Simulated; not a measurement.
Records of electronic-structure calculations.

**A ladder of settings on twisted Zr2CO2 MXene/1T-TaS2 bilayer, 21.79° (56 atoms)**

The cell holds 56 atoms: 7 C, 14 Zr, 14 O, 7 Ta and 14 S. Its edges and angles: a = 8.824 Å, b = 8.824 Å, c = 22.570 Å, α = 90.0°, β = 90.0°, γ = 120.0°. It derives from Zr2CO2 and TaS2. Zr2CO2 MXene (a = 3.31 A) under 1T-TaS2 (a = 3.36 A), bilayer, commensurate cell of 7 unit cells a layer, twist 21.79 deg, both strained to the mean lattice constant; facing atoms 2.91 A apart; 12 A of vacuum; flat layers, displaced by a Gaussian of 0.01 A. Regions: layer 1, 35 atoms (7 C, 14 Zr and 14 O); layer 2, 21 atoms (7 Ta and 14 S). Vacuum lies along c.

| Quantity | Value |
| --- | --- |
| method | Kohn-Sham DFT, PBE+D4, PAW (set soft_2), plane waves (and 4 further levels or steps) |
| program | unnamed code |
| settings of one run | cutoff 420 eV, 2×2×1 k-mesh, Fermi-Dirac occupations, smearing width 0.025 eV, threads 4, repeats 1×1×1 |
| cost | 9 runs, 19 min in all on 4 threads of Arm Neoverse V2, shared host (the runs of this entry) |
| notes | This run has no spin polarisation although its electron count is odd. The program’s warnings: slots ram shed and xc potential rough in thin density. In the reference run: 14 levels are partly filled, by over 2 % (on the run’s k-points): at this level the cell shows no clear gap. Levels of broken or missing bonds inside a gap of the host would look the same. The geometry was built by rule, was displaced at random and isn’t relaxed at this level: its force components are 0.28 eV/Å r.m.s. Spin–orbit coupling is left out, which matters for the levels of the heavy elements. |
| free energy per atom | -2687.5811 eV/atom |
| r.m.s. force component | 0.283 eV/Å |
| potential in mid-vacuum, over the Fermi level | 4.993 eV |
| wall time of the 9 DFT runs | 19 min |

Tightening the reference moves its forces by 0.17 % with a cutoff of 500 eV, 13 % with the k-mesh 3×3×1 and 0.41 % with cutting off the images along the normal, so it isn't converged in k-sampling. Of the other numerical variants, cutoff 200 eV (37 %) lies over 1 %. Among the changes of functional, dispersion, potentials or spin set against this reference, functional LDA (no dispersion) moves the forces most, by 202 meV/Å r.m.s. (71 %).

[Hosts, paths, dates, database ids (printed as entryN), source tags and the programs' standing remarks are cut or masked in the printed files.]
